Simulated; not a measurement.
# TePtSe monolayer, Janus: phonon inputs changed, part 2 of 2

Wanted: the effect of changed and faulty phonon settings on TePtSe monolayer, Janus.

DFT PBEsol, scalar-relativistic, plane waves, PAW.

So far, highest frequency on the path or at a solved wavevector (cm⁻¹): step 3 (phonons on a q mesh) 210.

## Step 4: Test: Fermi-Dirac smearing 1 eV

The change under test: Fermi-Dirac smearing 1 eV. Smearing changes how the states near the Fermi level or the gap screen a displacement. Against the base run the input also has a 2×2×1 q mesh, no typed dielectric and Born tensors, a 10×10×1 k mesh and a cap on SCF iterations.

input.yaml reads:

```yaml
crystal:
  lattice:
    - [3.8405922715, 0.0, 0.0]
    - [-1.9202961358, 3.3260504727, 0.0]
    - [0.0, 0.0, 30.0]
  atoms:
    - { symbol: Pt, position: [0.0, 0.0, 0.3336110261] }
    - { symbol: Se, position: [0.3333333333, 0.6666666667, 0.3760500326] }
    - { symbol: Te, position: [0.6666666667, 0.3333333333, 0.2870056079] }
  periodic: [true, true, false]
kpoints:
  mp_grid: { grid: [10, 10, 1] }
hamiltonian:
  xc: pbesol
scf:
  occupations: { method: fermi_dirac, width: 1.0 }
  max_iter: 60
output:
  eigenvalues: true
phonons:
  method: dfpt
  qmesh: [2, 2, 1]
  temperatures: { t_max: 1000, t_step: 50 }
  qpath:
    path:
      - [0.0, 0.0, 0.0]
      - [0.5, 0.0, 0.0]
      - [0.33333333, 0.33333333, 0.0]
      - [0.0, 0.0, 0.0]
    npoints: 10
```

Launch:

```
> dft run input.yaml --threads 8 --pin off --max-ram 14336MiB --backend cpu --events-out ev --progress --plain --runs-dir out
```

Numbers of over 12 decimals in the logs are rounded to 6 here.

Output:

```text
band count auto-derived: 82 (N_el = 50.0; filled up to band 25; 30 by the electrons, moments and atoms)
Engine: dft, aarch64-unknown-linux-gnu
Pseudopotentials: kind: paw
Pseudopotential: Pt, paw, valence charge 18, recommended cutoff 420 eV (normal), Pt.paw
Pseudopotential: Se, paw, valence charge 16, recommended cutoff 420 eV (normal), Se.paw
Pseudopotential: Te, paw, valence charge 16, recommended cutoff 420 eV (normal), Te.paw
Functional definition: PBEsol
  exchange = pbesol_x
  correlation = pbesol_c
Crystal: 3 atoms, lattice volume = 383.220 Å³
Basis set: ecut = 420 eV, 7493 PW (Γ), exchange–correlation on 54×54×432 points (8 copies of the dense FFT grid, shifted against one another)
Bands: 82, of which v1, the nominal top of the filled ones, is band 25 counted from 1 (24 counted from 0)
Symmetry: 6 space group operations
k-points: 14 of 100 (time reversal used)
Non-local potential: Pt, projectors of the file, l = 0: 3, l = 1: 2, l = 2: 2, l = 3: 1
Non-local potential: Se, projectors of the file, l = 0: 2, l = 1: 2, l = 2: 3, l = 3: 1
Non-local potential: Te, projectors of the file, l = 0: 2, l = 1: 2, l = 2: 2, l = 3: 2
PAW form: soft (Blöchl's): semilocal exchange-correlation on the pseudo side does not see the compensation charge
PAW frozen core: Pt, regenerated for the run's functional, and the local potential with it (the file was generated under x = pbe(κ = 0.804, μ = 0.219515), c = pbe(β = 0.066725))
PAW frozen core: Se, regenerated for the run's functional, and the local potential with it (the file was generated under x = pbe(κ = 0.804, μ = 0.219515), c = pbe(β = 0.066725))
PAW frozen core: Te, regenerated for the run's functional, and the local potential with it (the file was generated under x = pbe(κ = 0.804, μ = 0.219515), c = pbe(β = 0.066725))
PAW one-centre angular grid: Pt, 590 points (default); XC on 64 Gauss nodes
PAW one-centre angular grid: Se, 590 points (default); XC on 64 Gauss nodes
PAW one-centre angular grid: Te, 590 points (default); XC on 64 Gauss nodes
Initial density: superposition of atomic densities (neutral atoms: chi_scale 0, normalization atom), corrected by the library's trained network
Initial wavefunctions: pseudopotential atomic-orbital guess
Functional: x = pbesol(κ = 0.804, μ = 0.123457), c = pbesol(β = 0.046)
SCF iter   1: F=—  HF=-24712.965256 eV  |F-HF|=—  |Δ(HF+E_count)|=         —  Δρ=6.64e-3  dr2=2.94e-1  ethr=1.77e-3  ⟨swp⟩=13.3  Hψ=8340  notcnv=0
preconditioner: auto → LDOS  [metal: Δε(μ)=1.041 eV  Ē_g=18.262 eV  σ=1.000 eV  W_gap=0.25  n_scr=48 (ndim 8)  ℏωp=8.9 eV  f_vac=0.783  D(μ)=1.70/eV (n_scr^D=8)  β→1.0]
SCF iter   2: F=—  HF=-24712.935528 eV  |F-HF|=—  |Δ(HF+E_count)|=   2.97e-2  Δρ=9.69e-4  dr2=5.05e-3  ethr=5.89e-4  ⟨swp⟩=1.5  Hψ=1373  notcnv=0
SCF iter   3: F=—  HF=-24712.934391 eV  |F-HF|=—  |Δ(HF+E_count)|=   1.14e-3  Δρ=4.41e-4  dr2=1.83e-3  ethr=1.01e-5  ⟨swp⟩=3.9  Hψ=2342  notcnv=0
SCF iter   4: F=—  HF=-24712.934314 eV  |F-HF|=—  |Δ(HF+E_count)|=   7.74e-5  Δρ=9.56e-5  dr2=4.13e-5  ethr=3.66e-6  ⟨swp⟩=3.3  Hψ=2343  notcnv=0
SCF iter   5: F=—  HF=-24712.934320 eV  |F-HF|=—  |Δ(HF+E_count)|=   5.80e-6  Δρ=3.62e-5  dr2=8.71e-6  ethr=8.27e-8  ⟨swp⟩=4.4  Hψ=2304  notcnv=0
SCF iter   6: F=—  HF=-24712.934299 eV  |F-HF|=—  |Δ(HF+E_count)|=   2.06e-5  Δρ=9.09e-6  dr2=3.71e-7  ethr=1.74e-8  ⟨swp⟩=4.6  Hψ=2226  notcnv=0
SCF iter   7: F=—  HF=-24712.934405 eV  |F-HF|=—  |Δ(HF+E_count)|=   1.06e-4  Δρ=2.50e-6  dr2=4.75e-8  ethr=7.42e-10  ⟨swp⟩=5.1  Hψ=2504  notcnv=0
SCF iter   8: F=—  HF=-24712.934406 eV  |F-HF|=—  |Δ(HF+E_count)|=   2.24e-7  Δρ=6.15e-7  dr2=5.60e-9  ethr=9.49e-11  ⟨swp⟩=5.9  Hψ=2442  notcnv=0
SCF iter   9: F=—  HF=-24712.934405 eV  |F-HF|=—  |Δ(HF+E_count)|=   1.90e-7  Δρ=1.94e-7  dr2=1.74e-10  ethr=1.12e-11  ⟨swp⟩=5.9  Hψ=2815  notcnv=0
SCF iter  10: F=—  HF=-24712.934405 eV  |F-HF|=—  |Δ(HF+E_count)|=   9.37e-9  Δρ=5.01e-8  dr2=1.76e-11  ethr=1.00e-12  ⟨swp⟩=6.0  Hψ=2551  notcnv=0
SCF iter  11: F=-24712.934405 eV  HF=-24712.934405 eV  |F-HF|=2.91e-11  |Δ(HF+E_count)|=   4.92e-8  Δρ=1.38e-8  dr2=2.61e-12  ethr=1.00e-12  ⟨swp⟩=22.8  Hψ=8732  notcnv=0
Error: refused after 11 iterations: slab_electrons_in_vacuum = 2.06e-4 (threshold 1.00e-6); electrons that its smearing lays highest leave the slab for the vacuum on both its sides, from a quarter of the vector that does not repeat out to the cut: the least energy of a wave there at their k-point stands 6.7 eV under their level, and 2.06e-4 e/Å² of theirs stand a quarter out or further, so that the energy and levels  [...]
```

Wall time 11 s (8 threads of Arm Neoverse V1, shared host); peak memory 1.6 GiB.

Residual by cycle:

cycle, log10 residual and a bar from the least value:
```
        1       -0.5 ##############################
        2       -2.3 #########################
        3       -2.7 ########################
        4       -4.4 ####################
        5       -5.1 ##################
        6       -6.4 ##############
        7       -7.3 ############
        8       -8.3 #########
        9       -9.8 #####
       10      -10.8 ##
       11      -11.6
```

The run ended with an error.

After 11 cycles the residual stands at 2.6e-12.

The program's message: “refused after 11 iterations: slab_electrons_in_vacuum = 2.06e-4 (threshold 1.00e-6); electrons that its smearing lays highest leave the slab for the vacuum on both its sides, from a quarter of the vec …”

The fault put into the input: a smearing of electronvolts.

## Step 5: Test: symmetry off

The change under test: symmetry off. The result should not change, only the cost. Against the base run the input also has no typed dielectric and Born tensors and no q mesh.

input.yaml reads:

```yaml
crystal:
  lattice:
    - [3.8405922715, 0.0, 0.0]
    - [-1.9202961358, 3.3260504727, 0.0]
    - [0.0, 0.0, 30.0]
  atoms:
    - { symbol: Pt, position: [0.0, 0.0, 0.3336110261] }
    - { symbol: Se, position: [0.3333333333, 0.6666666667, 0.3760500326] }
    - { symbol: Te, position: [0.6666666667, 0.3333333333, 0.2870056079] }
  symmetry: { detect: false }
  periodic: [true, true, false]
kpoints:
  mp_grid: { grid: [9, 9, 1] }
hamiltonian:
  xc: pbesol
scf:
  occupations: { method: fixed }
output:
  eigenvalues: true
phonons:
  method: dfpt
```

Output:

```text
[...]
Crystal: 3 atoms, lattice volume = 383.220 Å³
Basis set: ecut = 420 eV, 7493 PW (Γ), exchange–correlation on 54×54×432 points (8 copies of the dense FFT grid, shifted against one another)
Bands: 30, of which v1, the nominal top of the filled ones, is band 25 counted from 1 (24 counted from 0)
Symmetry: 1 space group operations
k-points: 41 of 81 (time reversal used)
[...]
SCF iter   1: F=—  HF=-24710.488202 eV  |F-HF|=—  |Δ(HF+E_count)|=         —  Δρ=1.99e-3  dr2=2.51e-2  ethr=1.77e-3  ⟨swp⟩=7.6  Hψ=5978  notcnv=0  defer=122
[...]
SCF iter  11: F=-24710.480870 eV  HF=-24710.480870 eV  |F-HF|=3.27e-11  |Δ(HF+E_count)|=   1.18e-9  Δρ=5.74e-8  dr2=3.56e-11  ethr=1.00e-12  ⟨swp⟩=30.1  Hψ=12254  notcnv=0
SCF 1 converged in 11 iterations: F = -24710.480870 eV  dr2 = 3.56e-11
[...]
SCF converged after 11 iterations
Free energy (F): -24710.480870 eV
[...]
Internal energy: -24710.480870 eV  (E = F + TS)
E sigma→0 (E₀):  -24710.480870 eV
Fermi energy:    -5.243148 eV
[...]
--- Band table (eV; the first three rows and the last of 41) ---
  k-point 0: bands = [... 21 lower, -6.9556, -5.8394, -5.2431, -5.2431, -2.4358, -2.4358, -1.3501 (-1.3503°), -0.3730, ... 1 higher]
  k-point 1: bands = [... 21 lower, -7.2187, -5.7507, -5.4359, -5.3097, -3.3214, -2.6473, -0.9471 (-0.9477°), -0.0472, ... 1 higher]
  k-point 2: bands = [... 21 lower, -7.7125, -6.0685, -5.6657, -5.4486, -4.2164, -2.8795, -0.3552 (-0.3555°), -0.2657, ... 1 higher]
  k-point 40: bands = [... 21 lower, -7.8848, -7.4403, -6.8642, -6.1020, -3.6740, -3.1709, -0.8483, 0.8733, ... 1 higher]
  ° read free of the cell's end (the report's vacuum.weakly_bound_levels)
[...]
k mesh reduced under 1 symmetry operation, with k and −k counted as one. Each operation leaves every solved perturbation unchanged. A smaller set is not used because the run's symmetry group and k mesh have no further operation
  ASR residual: 6.689e-5 → 0.000e0 eV/Å²; symmetrization residual: 5.255e-5 eV/Å²
  ASR residual per site (eV/Å²): 5.67e-5 6.69e-5 5.76e-5
  Γ frequencies (cm⁻¹): 0.00 0.00 0.00 151.62 151.62 173.51 198.57 198.57 209.46
  non-analytic LO–TO correction: not included (Born effective charges unavailable; polar crystals: no LO–TO splitting at Γ)
```

Wall time 93 s (8 threads); peak memory 2.2 GiB.

Numbers from this step:

| Quantity | Value |
| --- | --- |
| sum-rule residual before enforcement | 6.69e-5 eV/Å² |

Without the LO-TO term. Patterns of degenerate modes are one choice out of their space. The modes at Γ (shares of kinetic energy by element, %):

| mode | frequency (cm⁻¹) | symmetry | Pt % | Se % | Te % |
| --- | --- | --- | --- | --- | --- |
| 1 | 0.0 | acoustic | 49 | 20 | 32 |
| 2 | 0.0 | acoustic | 49 | 20 | 32 |
| 3 | 0.0 | acoustic | 49 | 20 | 32 |
| 4 | 151.6 | E | 2 | 47 | 51 |
| 5 | 151.6 | E | 2 | 47 | 51 |
| 6 | 173.5 | A1 | 10 | 26 | 63 |
| 7 | 198.6 | E | 49 | 33 | 17 |
| 8 | 198.6 | E | 49 | 33 | 17 |
| 9 | 209.5 | A1 | 41 | 54 | 5 |

With symmetry off the modes at Γ move by less than 0.1 cm⁻¹.

## Step 6: Test: response accuracy low

The change under test: response accuracy low. The key sets when the response loops end. Against the base run the input also has a 2×2×1 q mesh, its own field response in place of the typed tensors and a 10×10×1 k mesh.

Changes to input.yaml since step 5:

```diff
@@ -9,6 +9,5 @@
     - { symbol: Te, position: [0.6666666667, 0.3333333333, 0.2870056079] }
-  symmetry: { detect: false }
   periodic: [true, true, false]
 kpoints:
-  mp_grid: { grid: [9, 9, 1] }
+  mp_grid: { grid: [10, 10, 1] }
 hamiltonian:
@@ -21 +20,13 @@
   method: dfpt
+  dielectric: true
+  qmesh: [2, 2, 1]
+  temperatures: { t_max: 1000, t_step: 50 }
+  qpath:
+    path:
+      - [0.0, 0.0, 0.0]
+      - [0.5, 0.0, 0.0]
+      - [0.33333333, 0.33333333, 0.0]
+      - [0.0, 0.0, 0.0]
+    npoints: 10
+  isolated: true
+  response_accuracy: low
```

Output:

```text
[...]
Crystal: 3 atoms, lattice volume = 383.220 Å³
Basis set: ecut = 420 eV, 7493 PW (Γ), exchange–correlation on 54×54×432 points (8 copies of the dense FFT grid, shifted against one another)
Bands: 30, of which v1, the nominal top of the filled ones, is band 25 counted from 1 (24 counted from 0)
Symmetry: 6 space group operations
k-points: 31 of 100 (irreducible under 2 space group operations, time reversal used)
[...]
SCF iter   1: F=—  HF=-24710.488914 eV  |F-HF|=—  |Δ(HF+E_count)|=         —  Δρ=1.99e-3  dr2=2.48e-2  ethr=1.77e-3  ⟨swp⟩=7.5  Hψ=4435  notcnv=0  defer=93
[...]
SCF iter  11: F=-24710.480915 eV  HF=-24710.480915 eV  |F-HF|=1.13e-10  |Δ(HF+E_count)|=  9.82e-10  Δρ=4.91e-8  dr2=1.60e-11  ethr=1.00e-12  ⟨swp⟩=29.6  Hψ=9083  notcnv=0
SCF 1 converged in 11 iterations: F = -24710.480915 eV  dr2 = 1.60e-11
[...]
Bands: 26, of which v1, the nominal top of the filled ones, is band 25 counted from 1 (24 counted from 0)
k-points: 42 of 144 (irreducible under 2 space group operations, time reversal used)
[...]
Eigensolver: Dense (42 Hₖ)
SCF iter   1: F=—  HF=-24710.466192 eV  |F-HF|=—  |Δ(HF+E_count)|=         —  Δρ=9.62e-5  dr2=8.16e-6  ethr=1.00e-1
[...]
SCF iter   5: F=-24710.466196 eV  HF=-24710.466196 eV  |F-HF|=9.97e-10  |Δ(HF+E_count)|=   5.48e-9  Δρ=2.18e-6  dr2=3.07e-8  ethr=6.41e-10
SCF 1 converged in 5 iterations: F = -24710.466196 eV  dr2 = 3.07e-8
[...]
SCF converged after 11 iterations
Free energy (F): -24710.480915 eV
[...]
Internal energy: -24710.480915 eV  (E = F + TS)
E sigma→0 (E₀):  -24710.480915 eV
Fermi energy:    -5.245048 eV
[...]
--- Band table (eV; the first three rows and the last of 31) ---
  k-point 0: bands = [... 21 lower, -6.9575, -5.8404, -5.2450, -5.2450, -2.4378, -2.4378, -1.3516 (-1.3517°), -0.3744, ... 1 higher]
  k-point 1: bands = [... 21 lower, -7.1717, -5.7585, -5.4211, -5.2960, -3.1964, -2.6171, -1.0087 (-1.0092°), -0.0934, ... 1 higher]
  k-point 2: bands = [... 21 lower, -7.6368, -5.9606, -5.5646, -5.4023, -4.1541, -2.8563, -0.4298 (-0.4313°), -0.1499, ... 1 higher]
  k-point 30: bands = [... 21 lower, -7.9514, -7.4692, -6.9672, -6.0468, -4.1028, -3.2486, -0.3016, 1.0693, ... 1 higher]
  ° read free of the cell's end (the report's vacuum.weakly_bound_levels)
[...]
ASR residual: 1.063e-3 → 0.000e0 eV/Å²; symmetrization residual: 9.047e-4 eV/Å²
  ASR residual per site (eV/Å²): 7.32e-4 4.55e-4 1.06e-3
  Γ frequencies (cm⁻¹): 0.00 0.00 0.00 151.65 151.65 173.42 198.69 198.69 209.53
  ε∞ (high-frequency dielectric tensor):
        5.108612     0.000000    -0.000000
        0.000000     5.108612    -0.000000
       -0.000000    -0.000000     1.172678
[...]
9.808588     0.000000    -0.000000
        0.000000     9.808588    -0.000000
       -0.000000    -0.000000     0.412238
[...]
Born effective charges Z* (e; rows j = field, columns β = displacement):
    site 0:
         1.80894    0.00000   -0.00000
         0.00000    1.80894   -0.00000
        -0.00000   -0.00000   -0.04406
    site 1:
        -1.69983   -0.00000    0.00000
        -0.00000   -1.69983    0.00000
         0.00000    0.00000    0.01183
    site 2:
        -0.10911    0.00000   -0.00000
         0.00000   -0.10911    0.00000
         0.00000    0.00000    0.03223
  Z* charge neutrality: 2.371e-3 e pre-enforcement
  solved inside a basis spanned on kpoints, on 12×12×1 k-points, its susceptibility summed on 16×16×1: ε∞ is read to err by 2.0e-2, Z* by 2.0e-2 e (field_mesh: kpoints solves on kpoints); Z* is corrected for what the basis lacks
  optical modes at Γ without the LO–TO term, one row a degenerate level:
      ω (cm⁻¹)  modes    IR ((D/Å)²/amu)
        151.65      2             0.5217
        173.42      1             0.0002
        198.69      2             1.9448
        209.53      1             0.0003
--- Phonons (arbitrary-q DFPT): 2 irreducible q on the 2×2×1 mesh ---
[...]
interpolated dispersion: 31 rows × 9 modes
[...]
zero-point energy: 0.080415 eV/cell   skipped modes (ω ≤ 0): 3   left out of the sums: 8.33e-4 of the cell's modes: C_V's classical limit lies that fraction below 3 k_B per atom; for a crystal, a wire or a layer, F and S can be off by more, and a phonons.interpolated_qmesh denser along its periods is the remedy for the sampling
```

It took 2.9 min on 8 threads; peak memory 2.2 GiB.

Numbers from this step:

| Property | Result |
| --- | --- |
| gap on the k-mesh | 1.023 eV |
| sum-rule residual before enforcement | 0.001063 eV/Å² |
| miss of the charge sum rule | 0.002371 e |
| estimated error of the dielectric tensor | 0.01956 |
| estimated error of the Born charges | 0.02044 e |
| lowest frequency on the path | 0 cm⁻¹ |
| mean frequency | 144.1 cm⁻¹ |
| lowest optical zone-centre mode | 151.7 cm⁻¹ |
| largest Born charge (third of the trace) | 1.191 e |
| lowest mode on the q mesh (acoustic modes at Γ apart) | 65.23 cm⁻¹ |
| zero-point energy per atom | 26.8 meV |
| heat capacity at 300 K | 23.83 J/(mol atoms K) |
| vibrational entropy at 300 K | 37.51 J/(mol atoms K) |
| edges of the widest gap between branches, on path and mesh | 124.7, 144.5 cm⁻¹ |

Frequencies (cm⁻¹) solved at each irreducible wavevector; negative means imaginary. Frequencies by wavevector, by row:

| q in reciprocal lattice units | star | mode 1 | mode 2 | mode 3 | mode 4 | mode 5 | mode 6 | mode 7 | mode 8 | mode 9 |
| --- | --- | --- | --- | --- | --- | --- | --- | --- | --- | --- |
| 0 0 0 | 1 | 0 | 0 | 0 | 151.7 | 151.7 | 173.4 | 198.7 | 198.7 | 209.5 |
| 0 -0.5 0 | 3 | 65.2 | 80.8 | 124.7 | 144.5 | 157.8 | 175.1 | 187.9 | 194.5 | 205.2 |

Without the LO-TO term. Patterns of degenerate modes are one choice out of their space. The modes at Γ (shares of kinetic energy by element, %):

| mode | frequency (cm⁻¹) | symmetry | Pt % | Se % | Te % |
| --- | --- | --- | --- | --- | --- |
| 1 | 0.0 | acoustic | 49 | 20 | 32 |
| 2 | 0.0 | acoustic | 49 | 20 | 32 |
| 3 | 0.0 | acoustic | 49 | 20 | 32 |
| 4 | 151.7 | E | 2 | 47 | 51 |
| 5 | 151.7 | E | 2 | 47 | 51 |
| 6 | 173.4 | A1 | 10 | 27 | 63 |
| 7 | 198.7 | E | 49 | 33 | 17 |
| 8 | 198.7 | E | 49 | 33 | 17 |
| 9 | 209.5 | A1 | 42 | 54 | 5 |

With response accuracy low the modes at Γ move by up to 0.1 cm⁻¹.

## Step 7: Outcome

| Quantity | Value |
| --- | --- |
| highest optical mode at the zone centre (no LO-TO term), base | 209 cm⁻¹ |
| lowest optical zone-centre mode, base | 152 cm⁻¹ |
| highest optical mode at the zone centre (no LO-TO term), symmetry off | 209 cm⁻¹ |
| lowest optical zone-centre mode, symmetry off | 152 cm⁻¹ |
| highest optical mode at the zone centre (no LO-TO term), response accuracy low | 210 cm⁻¹ |
| lowest optical zone-centre mode, response accuracy low | 152 cm⁻¹ |

**Reading.** With Fermi-Dirac smearing 1 eV the run ended with an error: a smearing of electronvolts. With symmetry off the modes at Γ move by less than 0.1 cm⁻¹. With response accuracy low the modes at Γ move by up to 0.1 cm⁻¹. In a sheet or slab the interpolated bending branch near Γ is rough, since the rotational sum rule isn't imposed. Dielectric tensors refer to the cell with its vacuum. The program warns that the interpolation holds no quadrupole term, so branches close to Γ can be off in this crystal. Spin-orbit coupling is left out, which can matter for the heavy elements here. The starting cell was built on a prototype and not taken from a measurement. These are harmonic frequencies at zero temperature: anharmonic shifts, linewidths and thermal expansion are left out.

[Logs are printed without paths, hosts, clocks, repeated set-up lines and the standing remarks that a program may print on its own settings, such as how far it seeks lower states.]

[Hosts, paths, dates, database ids (printed as entryN), source tags and the programs' standing remarks are cut or masked in the printed files.]
